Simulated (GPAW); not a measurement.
# A Mo chain with one bond drawn out by 0.6 Å: converging a transmission, part 2 of 4

Aim: the cheapest settings that leave the conductance of a Mo chain with one bond drawn out by 0.6 Å unchanged.

GPAW 26.7.0; GPAW LCAO, PAW setups; Landauer transmission from Green's functions with principal layers (ASE), zero bias.

So far, transmission at the Fermi level (one spin): step 2 (the reference run) 3.27; step 3 (k-points along the lead 17, n lead 3, period 6.75 Å) 3.27; step 4 (k-points along the lead 13, n lead 4, period 9 Å) 3.28; step 5 (k-points along the lead 9, n lead 6, period 13.5 Å) 3.27; step 7 (k-points along the lead 2) 3.27.

### Step 8. K-points along the lead: lead_nz = 4

Contents of run.py:

```python
import json
import numpy as np
from ase import Atoms
from ase.transport.calculators import TransportCalculator
from gpaw import GPAW, FermiDirac
from gpaw.lcao.tools import get_lcao_hamiltonian
from scipy.linalg import eigh

# The junction with lead layers at both ends, along the third cell vector
device = Atoms(
    ['Mo', 'Mo', 'Mo', 'Mo', 'Mo', 'Mo', 'Mo', 'Mo', 'Mo', 'Mo', 'Mo', 'Mo', 'Mo', 'Mo'],
    positions=[
        [4.50000, 4.50000, 1.12500],
        [4.50000, 4.50000, 3.37500],
        [4.50000, 4.50000, 5.62500],
        [4.50000, 4.50000, 7.87500],
        [4.50000, 4.50000, 10.12500],
        [4.50000, 4.50000, 12.37500],
        [4.50000, 4.50000, 14.62500],
        [4.50000, 4.50000, 17.47500],
        [4.50000, 4.50000, 19.72500],
        [4.50000, 4.50000, 21.97500],
        [4.50000, 4.50000, 24.22500],
        [4.50000, 4.50000, 26.47500],
        [4.50000, 4.50000, 28.72500],
        [4.50000, 4.50000, 30.97500]],
    cell=[[9.0, 0.0, 0.0], [0.0, 9.0, 0.0], [0.0, 0.0, 32.1]],
    pbc=True)

# One principal layer of the lead: the first 5 atoms of the device
lead = Atoms(
    ['Mo', 'Mo', 'Mo', 'Mo', 'Mo'],
    positions=[
        [4.50000, 4.50000, 1.12500],
        [4.50000, 4.50000, 3.37500],
        [4.50000, 4.50000, 5.62500],
        [4.50000, 4.50000, 7.87500],
        [4.50000, 4.50000, 10.12500]],
    cell=[[9.0, 0.0, 0.0], [0.0, 9.0, 0.0], [0.0, 0.0, 11.25]],
    pbc=True)

settings = dict(mode='lcao', basis='dzp', xc='LDA', h=0.2,
                occupations=FermiDirac(0.1), maxiter=250,
                mixer=dict(beta=0.1, nmaxold=8, weight=100.0),
                convergence=dict(density=0.0001))
energies = np.arange(-2, 2 + 1e-9, 0.05)
eta = 0.0001
n1, n2 = 1, 1
# k and -k transmit alike, so half of the mesh across the current serves
mesh = [(i, j) for i in range(n1) for j in range(n2) if (i, j) <= (-i % n1, -j % n2)]
weights = np.array([1 if (i, j) == (-i % n1, -j % n2) else 2 for i, j in mesh]) / (n1 * n2)

# [... helper functions left out ...]
fermi_lead = ground_state(lead, (1, 1, 4), 'lead.txt')
fermi_device = ground_state(device, (1, 1, 3), 'device.txt')
# [... loop over the mesh left out, but for ...]
        # Shift the lead onto the potential of the device's first layer
        shift = ((H[:, 0, 0] - H0[:, 0, 0]) / S0[0, 0]).real.mean()
# [...]
kT = 8.617333e-5 * 300
bias = [0.1, 0.2, 0.5, 1.0, 1.5, 2.0]
# [... integrals and printing left out ...]
```

Run with:

```sh
OMP_NUM_THREADS=1 OPENBLAS_NUM_THREADS=2 python run.py
```

Log:

```text
basis functions: device 406, principal layer 145
Fermi level: lead -3.0357 eV, device -3.0036 eV; lead shifted by 0.0322 eV
largest coupling past the next layer 2.75e-05 eV, largest misfit of the first layer 0.076 eV
  E-E_F (eV)   T (one spin)  [channel counts left out]
    -2.000    1.2734e+00
    -1.950    1.2983e+00
    -1.900    1.3229e+00
    -1.850    1.3474e+00
    -1.800    1.3724e+00
    -1.750    1.3984e+00
    -1.700    1.4268e+00
    -1.650    1.4588e+00
    -1.600    1.5001e+00
    -1.550    1.5624e+00
    -1.500    7.4061e-01
    -1.450    1.6664e+00
    -1.400    1.7265e+00
    -1.350    1.7954e+00
    -1.300    1.8622e+00
    -1.250    1.9186e+00
[...]
1.650    2.7060e+00
     1.700    2.7217e+00
     1.750    2.7248e+00
     1.800    2.6905e+00
     1.850    2.5875e+00
     1.900    2.3882e+00
     1.950    2.1555e+00
     2.000    2.4002e+00
conductance at 300 K: 3.2828 G0 a cell; thermopower -0.5259 uV/K
current from the zero-bias T(E) at 0.1 V: 25.416 uA
current from the zero-bias T(E) at 0.2 V: 50.724 uA
current from the zero-bias T(E) at 0.5 V: 125.5 uA
current from the zero-bias T(E) at 1.0 V: 244.82 uA
current from the zero-bias T(E) at 1.5 V: 353.34 uA
current from the zero-bias T(E) at 2.0 V: 451.53 uA
```

Elapsed: 2.3 min, on 2 threads of Intel Xeon 6975P-C (Granite Rapids), shared host; peak memory 1.3 GiB.

Numbers from this step:

* conductance: 3.283 G₀
* largest misfit of the first principal layer: 0.07574 eV
* shift that aligns the lead: 0.03224 eV
* transmission at the Fermi level (one spin): 3.291

One spin. Table of transmission, zone mean by energy, zero at the Fermi level:

energy (eV), transmission, zone mean and a bar from the least value:
```
    -2.00       1.27 
    -1.90       1.32 #
    -1.80       1.37 #
    -1.70       1.43 ##
    -1.55       1.56 ####
    -1.45       1.67 ######
    -1.35       1.80 ########
    -1.25       1.92 ##########
    -1.15       1.99 ###########
    -1.05       2.04 ###########
    -0.90       2.13 #############
    -0.80       2.19 ##############
    -0.70       2.42 #################
    -0.60       2.69 #####################
    -0.50       2.78 ######################
    -0.40       3.00 ##########################
    -0.25       3.17 ############################
    -0.15       3.21 #############################
    -0.05       3.27 ##############################
     0.00       3.29 ##############################
     0.05       3.30 ##############################
     0.15       3.25 #############################
     0.25       3.19 ############################
     0.40       3.14 ############################
     0.50       3.10 ###########################
     0.60       3.03 ##########################
     0.70       2.95 #########################
     0.80       2.91 ########################
     0.90       2.91 ########################
     1.05       2.84 #######################
     1.15       2.76 ######################
     1.25       2.74 ######################
     1.35       2.61 ####################
     1.45       2.63 ####################
     1.55       2.66 #####################
     1.70       2.72 #####################
     1.80       2.69 #####################
     1.90       2.39 #################
     2.00       2.40 #################
```

Not self-consistent under bias; the bias window is split evenly. Table of current through one cell, from the zero-bias transmission by bias:

```tsv
bias (V)	current through one cell, from the zero-bias transmission (μA)
0.100	25.4
0.200	50.7
0.500	125
1.000	245
1.500	353
2.000	452
```

The conductance, 3.28 G₀, lies 0.5 % above that of the base run.

### Step 9. Varying the k-points along the lead: lead_nz = 8

Changes to run.py since step 8:

```diff
@@ -53,3 +53,3 @@
 # [... helper functions left out ...]
-fermi_lead = ground_state(lead, (1, 1, 4), 'lead.txt')
+fermi_lead = ground_state(lead, (1, 1, 8), 'lead.txt')
 fermi_device = ground_state(device, (1, 1, 3), 'device.txt')
```

Log:

```text
basis functions: device 406, principal layer 145
Fermi level: lead -2.9992 eV, device -3.0036 eV; lead shifted by 0.0118 eV
largest coupling past the next layer 2.75e-05 eV, largest misfit of the first layer 0.069 eV
  E-E_F (eV)   T (one spin)  [channel counts left out]
    -2.000    1.2635e+00
    -1.950    1.2893e+00
    -1.900    1.3152e+00
[...]
1.950    2.3990e+00
     2.000    2.2454e+00
conductance at 300 K: 3.2684 G0 a cell; thermopower -0.08469 uV/K
current from the zero-bias T(E) at 0.1 V: 25.312 uA
current from the zero-bias T(E) at 0.2 V: 50.558 uA
current from the zero-bias T(E) at 0.5 V: 125.4 uA
current from the zero-bias T(E) at 1.0 V: 244.66 uA
current from the zero-bias T(E) at 1.5 V: 353.1 uA
current from the zero-bias T(E) at 2.0 V: 451.33 uA
```

Wall time 2.4 min (2 threads); peak memory 1.3 GiB.

One spin. The transmission, zone mean by energy, zero at the Fermi level:

```tsv
energy (eV)	transmission, zone mean
-2.00	1.26
-1.85	1.34
-1.70	1.43
-1.60	1.50
-1.45	1.64
-1.30	1.83
-1.15	1.98
-1.05	2.04
-0.90	2.13
-0.75	2.32
-0.60	2.66
-0.50	2.81
-0.35	3.07
-0.20	3.20
-0.05	3.27
0.00	3.27
0.05	3.27
0.20	3.22
0.35	3.16
0.50	3.09
0.60	3.02
0.75	2.94
0.90	2.91
1.05	2.84
1.15	2.78
1.30	2.69
1.45	2.63
1.60	2.65
1.70	2.66
1.85	2.62
2.00	2.25
```

The conductance equals that of the base run to 0.2 %.

### Step 10. Varying the k-points along the lead: lead_nz = 30

Changes to run.py since step 9:

```diff
@@ -53,3 +53,3 @@
 # [... helper functions left out ...]
-fermi_lead = ground_state(lead, (1, 1, 8), 'lead.txt')
+fermi_lead = ground_state(lead, (1, 1, 30), 'lead.txt')
 fermi_device = ground_state(device, (1, 1, 3), 'device.txt')
```

Log:

```text
basis functions: device 406, principal layer 145
Fermi level: lead -3.0004 eV, device -3.0036 eV; lead shifted by 0.0055 eV
largest coupling past the next layer 2.75e-05 eV, largest misfit of the first layer 0.065 eV
  E-E_F (eV)   T (one spin)  [channel counts left out]
    -2.000    1.2655e+00
    -1.950    1.2911e+00
    -1.900    1.3169e+00
[...]
1.950    2.4393e+00
     2.000    2.1703e+00
conductance at 300 K: 3.2665 G0 a cell; thermopower 0.006039 uV/K
current from the zero-bias T(E) at 0.1 V: 25.299 uA
current from the zero-bias T(E) at 0.2 V: 50.54 uA
current from the zero-bias T(E) at 0.5 V: 125.41 uA
current from the zero-bias T(E) at 1.0 V: 244.61 uA
current from the zero-bias T(E) at 1.5 V: 352.96 uA
current from the zero-bias T(E) at 2.0 V: 451.23 uA
```

Wall time 3 min (2 threads); peak memory 1.4 GiB.

One spin. Transmission, zone mean against energy, zero at the Fermi level:

```tsv
energy (eV)	transmission, zone mean
-2.00	1.27
-1.85	1.34
-1.70	1.43
-1.60	1.50
-1.45	1.63
-1.30	1.75
-1.15	1.96
-1.05	2.03
-0.90	2.13
-0.75	2.32
-0.60	2.65
-0.50	2.81
-0.35	3.06
-0.20	3.21
-0.05	3.27
0.00	3.27
0.05	3.27
0.20	3.22
0.35	3.16
0.50	3.08
0.60	3.02
0.75	2.94
0.90	2.90
1.05	2.84
1.15	2.79
1.30	2.69
1.45	2.63
1.60	2.65
1.70	2.65
1.85	2.62
2.00	2.17
```

The conductance equals that of the base run to 0.2 %.

### Step 11. Convergence in the k-points along the lead

The runs and the base run on one axis.

This step: convergence of the conductance (GPAW 26.7.0).

The conductance by k-points along the lead:

```tsv
k-points along the lead	conductance (G₀)
2.0	3.27
4.0	3.28
8.0	3.27
10.0	3.27
30.0	3.27
```

### Step 12. Energy step: de = 0.2

The thermal integrals interpolate T(E), so the step must resolve what lies within a few kT of the Fermi level.

This step: GPAW LCAO, PAW setups; Landauer transmission from Green's functions with principal layers (ASE), zero bias (GPAW 26.7.0).

Changes to run.py since step 10:

```diff
@@ -45,3 +45,3 @@
                 convergence=dict(density=0.0001))
-energies = np.arange(-2, 2 + 1e-9, 0.05)
+energies = np.arange(-2, 2 + 1e-9, 0.2)
 eta = 0.0001
@@ -53,3 +53,3 @@
 # [... helper functions left out ...]
-fermi_lead = ground_state(lead, (1, 1, 30), 'lead.txt')
+fermi_lead = ground_state(lead, (1, 1, 10), 'lead.txt')
 fermi_device = ground_state(device, (1, 1, 3), 'device.txt')
```

Log:

```text
basis functions: device 406, principal layer 145
Fermi level: lead -2.9955 eV, device -3.0036 eV; lead shifted by 0.0081 eV
largest coupling past the next layer 2.75e-05 eV, largest misfit of the first layer 0.068 eV
  E-E_F (eV)   T (one spin)  [channel counts left out]
    -2.000    1.2709e+00
    -1.800    1.3728e+00
    -1.600    1.4982e+00
    -1.400    1.7126e+00
    -1.200    1.8792e+00
    -1.000    2.0565e+00
    -0.800    2.2216e+00
    -0.600    2.6492e+00
    -0.400    2.9757e+00
    -0.200    3.2005e+00
    -0.000    3.2704e+00
     0.200    3.2208e+00
     0.400    3.1366e+00
     0.600    3.0147e+00
     0.800    2.9220e+00
     1.000    2.8710e+00
     1.200    2.7645e+00
     1.400    2.6261e+00
     1.600    2.6413e+00
     1.800    2.6320e+00
     2.000    2.1559e+00
conductance at 300 K: 3.2596 G0 a cell; thermopower -0.1169 uV/K
current from the zero-bias T(E) at 0.1 V: 25.238 uA
current from the zero-bias T(E) at 0.2 V: 50.394 uA
current from the zero-bias T(E) at 0.5 V: 125.02 uA
current from the zero-bias T(E) at 1.0 V: 243.78 uA
current from the zero-bias T(E) at 1.5 V: 351.97 uA
current from the zero-bias T(E) at 2.0 V: 450.24 uA
```

Elapsed: 2.2 min, on 2 threads; peak memory 1.3 GiB.

Numbers from this step:

| Property | Result |
| --- | --- |
| conductance | 3.260 G₀ |
| largest misfit of the first principal layer | 0.06776 eV |
| shift that aligns the lead | 0.008112 eV |
| transmission at the Fermi level (one spin) | 3.270 |

One spin. Transmission, zone mean against energy, zero at the Fermi level:

```tsv
energy (eV)	transmission, zone mean
-2.00	1.27
-1.80	1.37
-1.60	1.50
-1.40	1.71
-1.20	1.88
-1.00	2.06
-0.80	2.22
-0.60	2.65
-0.40	2.98
-0.20	3.20
0.00	3.27
0.20	3.22
0.40	3.14
0.60	3.01
0.80	2.92
1.00	2.87
1.20	2.76
1.40	2.63
1.60	2.64
1.80	2.63
2.00	2.16
```

Not self-consistent under bias; the bias window is split evenly. The current through one cell, from the zero-bias transmission by bias:

```tsv
bias (V)	current through one cell, from the zero-bias transmission (μA)
0.100	25.2
0.200	50.4
0.500	125
1.000	244
1.500	352
2.000	450
```

The conductance equals that of the base run to 0.2 %.

### Step 13. Energy step: de = 0.1

Changes to run.py since step 12:

```diff
@@ -45,3 +45,3 @@
                 convergence=dict(density=0.0001))
-energies = np.arange(-2, 2 + 1e-9, 0.2)
+energies = np.arange(-2, 2 + 1e-9, 0.1)
 eta = 0.0001
```

Log:

```text
basis functions: device 406, principal layer 145
Fermi level: lead -2.9955 eV, device -3.0036 eV; lead shifted by 0.0081 eV
largest coupling past the next layer 2.75e-05 eV, largest misfit of the first layer 0.068 eV
  E-E_F (eV)   T (one spin)  [channel counts left out]
    -2.000    1.2709e+00
    -1.900    1.3211e+00
    -1.800    1.3728e+00
    -1.700    1.4290e+00
    -1.600    1.4982e+00
    -1.500    1.5660e+00
    -1.400    1.7126e+00
    -1.300    1.6523e+00
    -1.200    1.8792e+00
    -1.100    1.9761e+00
    -1.000    2.0565e+00
    -0.900    2.1290e+00
    -0.800    2.2216e+00
    -0.700    2.4329e+00
    -0.600    2.6492e+00
    -0.500    2.8041e+00
[...]
1.300    2.6904e+00
     1.400    2.6261e+00
     1.500    2.6362e+00
     1.600    2.6413e+00
     1.700    2.6423e+00
     1.800    2.6320e+00
     1.900    2.5562e+00
     2.000    2.1559e+00
conductance at 300 K: 3.2641 G0 a cell; thermopower -0.05636 uV/K
current from the zero-bias T(E) at 0.1 V: 25.279 uA
current from the zero-bias T(E) at 0.2 V: 50.498 uA
current from the zero-bias T(E) at 0.5 V: 125.28 uA
current from the zero-bias T(E) at 1.0 V: 244.24 uA
current from the zero-bias T(E) at 1.5 V: 352.4 uA
current from the zero-bias T(E) at 2.0 V: 450.66 uA
```

Elapsed: 2.3 min, on 2 threads; peak memory 1.3 GiB.

This step gave:

* conductance: 3.264 G₀

One spin. Transmission, zone mean against energy, zero at the Fermi level:

```tsv
energy (eV)	transmission, zone mean
-2.00	1.27
-1.90	1.32
-1.70	1.43
-1.60	1.50
-1.40	1.71
-1.30	1.65
-1.20	1.88
-1.00	2.06
-0.90	2.13
-0.80	2.22
-0.60	2.65
-0.50	2.80
-0.30	3.11
-0.20	3.20
-0.10	3.25
0.00	3.27
0.10	3.26
0.20	3.22
0.30	3.18
0.50	3.08
0.60	3.01
0.80	2.92
0.90	2.90
1.00	2.87
1.20	2.76
1.30	2.69
1.40	2.63
1.60	2.64
1.70	2.64
1.90	2.56
2.00	2.16
```

Not self-consistent under bias; the bias window is split evenly. Table of current through one cell, from the zero-bias transmission by bias:

```tsv
bias (V)	current through one cell, from the zero-bias transmission (μA)
0.100	25.3
0.200	50.5
0.500	125
1.000	244
1.500	352
2.000	451
```

The conductance equals that of the base run to 0.2 %.

### Step 14. Varying the energy step: de = 0.025

Changes to run.py since step 13:

```diff
@@ -45,3 +45,3 @@
                 convergence=dict(density=0.0001))
-energies = np.arange(-2, 2 + 1e-9, 0.1)
+energies = np.arange(-2, 2 + 1e-9, 0.025)
 eta = 0.0001
```

Log:

```text
basis functions: device 406, principal layer 145
Fermi level: lead -2.9955 eV, device -3.0036 eV; lead shifted by 0.0081 eV
largest coupling past the next layer 2.75e-05 eV, largest misfit of the first layer 0.068 eV
  E-E_F (eV)   T (one spin)  [channel counts left out]
    -2.000    1.2709e+00
    -1.975    1.2834e+00
    -1.950    1.2959e+00
[...]
1.975    2.3331e+00
     2.000    2.1559e+00
conductance at 300 K: 3.2665 G0 a cell; thermopower -0.04479 uV/K
current from the zero-bias T(E) at 0.1 V: 25.298 uA
current from the zero-bias T(E) at 0.2 V: 50.534 uA
current from the zero-bias T(E) at 0.5 V: 125.35 uA
current from the zero-bias T(E) at 1.0 V: 244.38 uA
current from the zero-bias T(E) at 1.5 V: 352.6 uA
current from the zero-bias T(E) at 2.0 V: 450.78 uA
```

Elapsed: 2.7 min, on 2 threads; peak memory 1.3 GiB.

One spin. The transmission, zone mean by energy, zero at the Fermi level:

energy (eV), transmission, zone mean and a bar from the least value:
```
   -2.000       1.27 
   -1.900       1.32 #
   -1.800       1.37 ##
   -1.700       1.43 ##
   -1.600       1.50 ###
   -1.500       1.57 ####
   -1.400       1.71 #######
   -1.300       1.65 ######
   -1.200       1.88 #########
   -1.100       1.98 ###########
   -1.000       2.06 ############
   -0.900       2.13 #############
   -0.800       2.22 ##############
   -0.700       2.43 #################
   -0.600       2.65 #####################
   -0.500       2.80 #######################
   -0.400       2.98 ##########################
   -0.300       3.11 ############################
   -0.200       3.20 #############################
   -0.100       3.25 ##############################
    0.000       3.27 ##############################
    0.100       3.26 ##############################
    0.200       3.22 #############################
    0.300       3.18 #############################
    0.400       3.14 ############################
    0.500       3.08 ###########################
    0.600       3.01 ##########################
    0.700       2.96 #########################
    0.800       2.92 #########################
    0.900       2.90 ########################
    1.000       2.87 ########################
    1.100       2.81 #######################
    1.200       2.76 ######################
    1.300       2.69 #####################
    1.400       2.63 ####################
    1.500       2.64 ####################
    1.600       2.64 #####################
    1.700       2.64 #####################
    1.800       2.63 ####################
    1.900       2.56 ###################
    2.000       2.16 #############
```

The conductance equals that of the base run to 0.2 %.

### Step 15. Energy step: de = 0.0125

Changes to run.py since step 14:

```diff
@@ -45,3 +45,3 @@
                 convergence=dict(density=0.0001))
-energies = np.arange(-2, 2 + 1e-9, 0.025)
+energies = np.arange(-2, 2 + 1e-9, 0.0125)
 eta = 0.0001
```

Log:

```text
basis functions: device 406, principal layer 145
Fermi level: lead -2.9955 eV, device -3.0036 eV; lead shifted by 0.0081 eV
largest coupling past the next layer 2.75e-05 eV, largest misfit of the first layer 0.068 eV
  E-E_F (eV)   T (one spin)  [channel counts left out]
    -2.000    1.2709e+00
    -1.988    1.2771e+00
    -1.975    1.2834e+00
[...]
1.987    2.2611e+00
     2.000    2.1559e+00
conductance at 300 K: 3.2667 G0 a cell; thermopower -0.04417 uV/K
current from the zero-bias T(E) at 0.1 V: 25.299 uA
current from the zero-bias T(E) at 0.2 V: 50.537 uA
current from the zero-bias T(E) at 0.5 V: 125.36 uA
current from the zero-bias T(E) at 1.0 V: 244.39 uA
current from the zero-bias T(E) at 1.5 V: 352.6 uA
current from the zero-bias T(E) at 2.0 V: 450.78 uA
```

The job ended after 3.1 min (2 threads; peak memory 1.3 GiB).

One spin. The transmission, zone mean by energy, zero at the Fermi level:

energy (eV), transmission, zone mean and a bar from the least value:
```
   -2.000       1.27 
   -1.800       1.37 ##
   -1.600       1.50 ###
   -1.400       1.71 #######
   -1.200       1.88 #########
   -1.000       2.06 ############
   -0.800       2.22 ##############
   -0.600       2.65 #####################
   -0.400       2.98 ##########################
   -0.200       3.20 #############################
    0.000       3.27 ##############################
    0.200       3.22 #############################
    0.400       3.14 ############################
    0.600       3.01 ##########################
    0.800       2.92 #########################
    1.000       2.87 ########################
    1.200       2.76 ######################
    1.400       2.63 ####################
    1.600       2.64 #####################
    1.800       2.63 ####################
    2.000       2.16 #############
```

The conductance equals that of the base run to 0.2 %.

### Step 16. Convergence in the energy step

The runs and the base run on one axis.

This step: convergence of the conductance (GPAW 26.7.0).

The conductance by energy step:

```tsv
energy step (eV)	conductance (G₀)
0.0125	3.27
0.0250	3.27
0.0500	3.27
0.1000	3.26
0.2000	3.26
```

[end of part 2 of 4]

[Logs are printed without paths, hosts, clocks, repeated set-up lines and the standing remarks that a program may print on its own settings, such as how far it seeks lower states.]

[Hosts, paths, dates, database ids (printed as entryN), source tags and the programs' standing remarks are cut or masked in the printed files.]
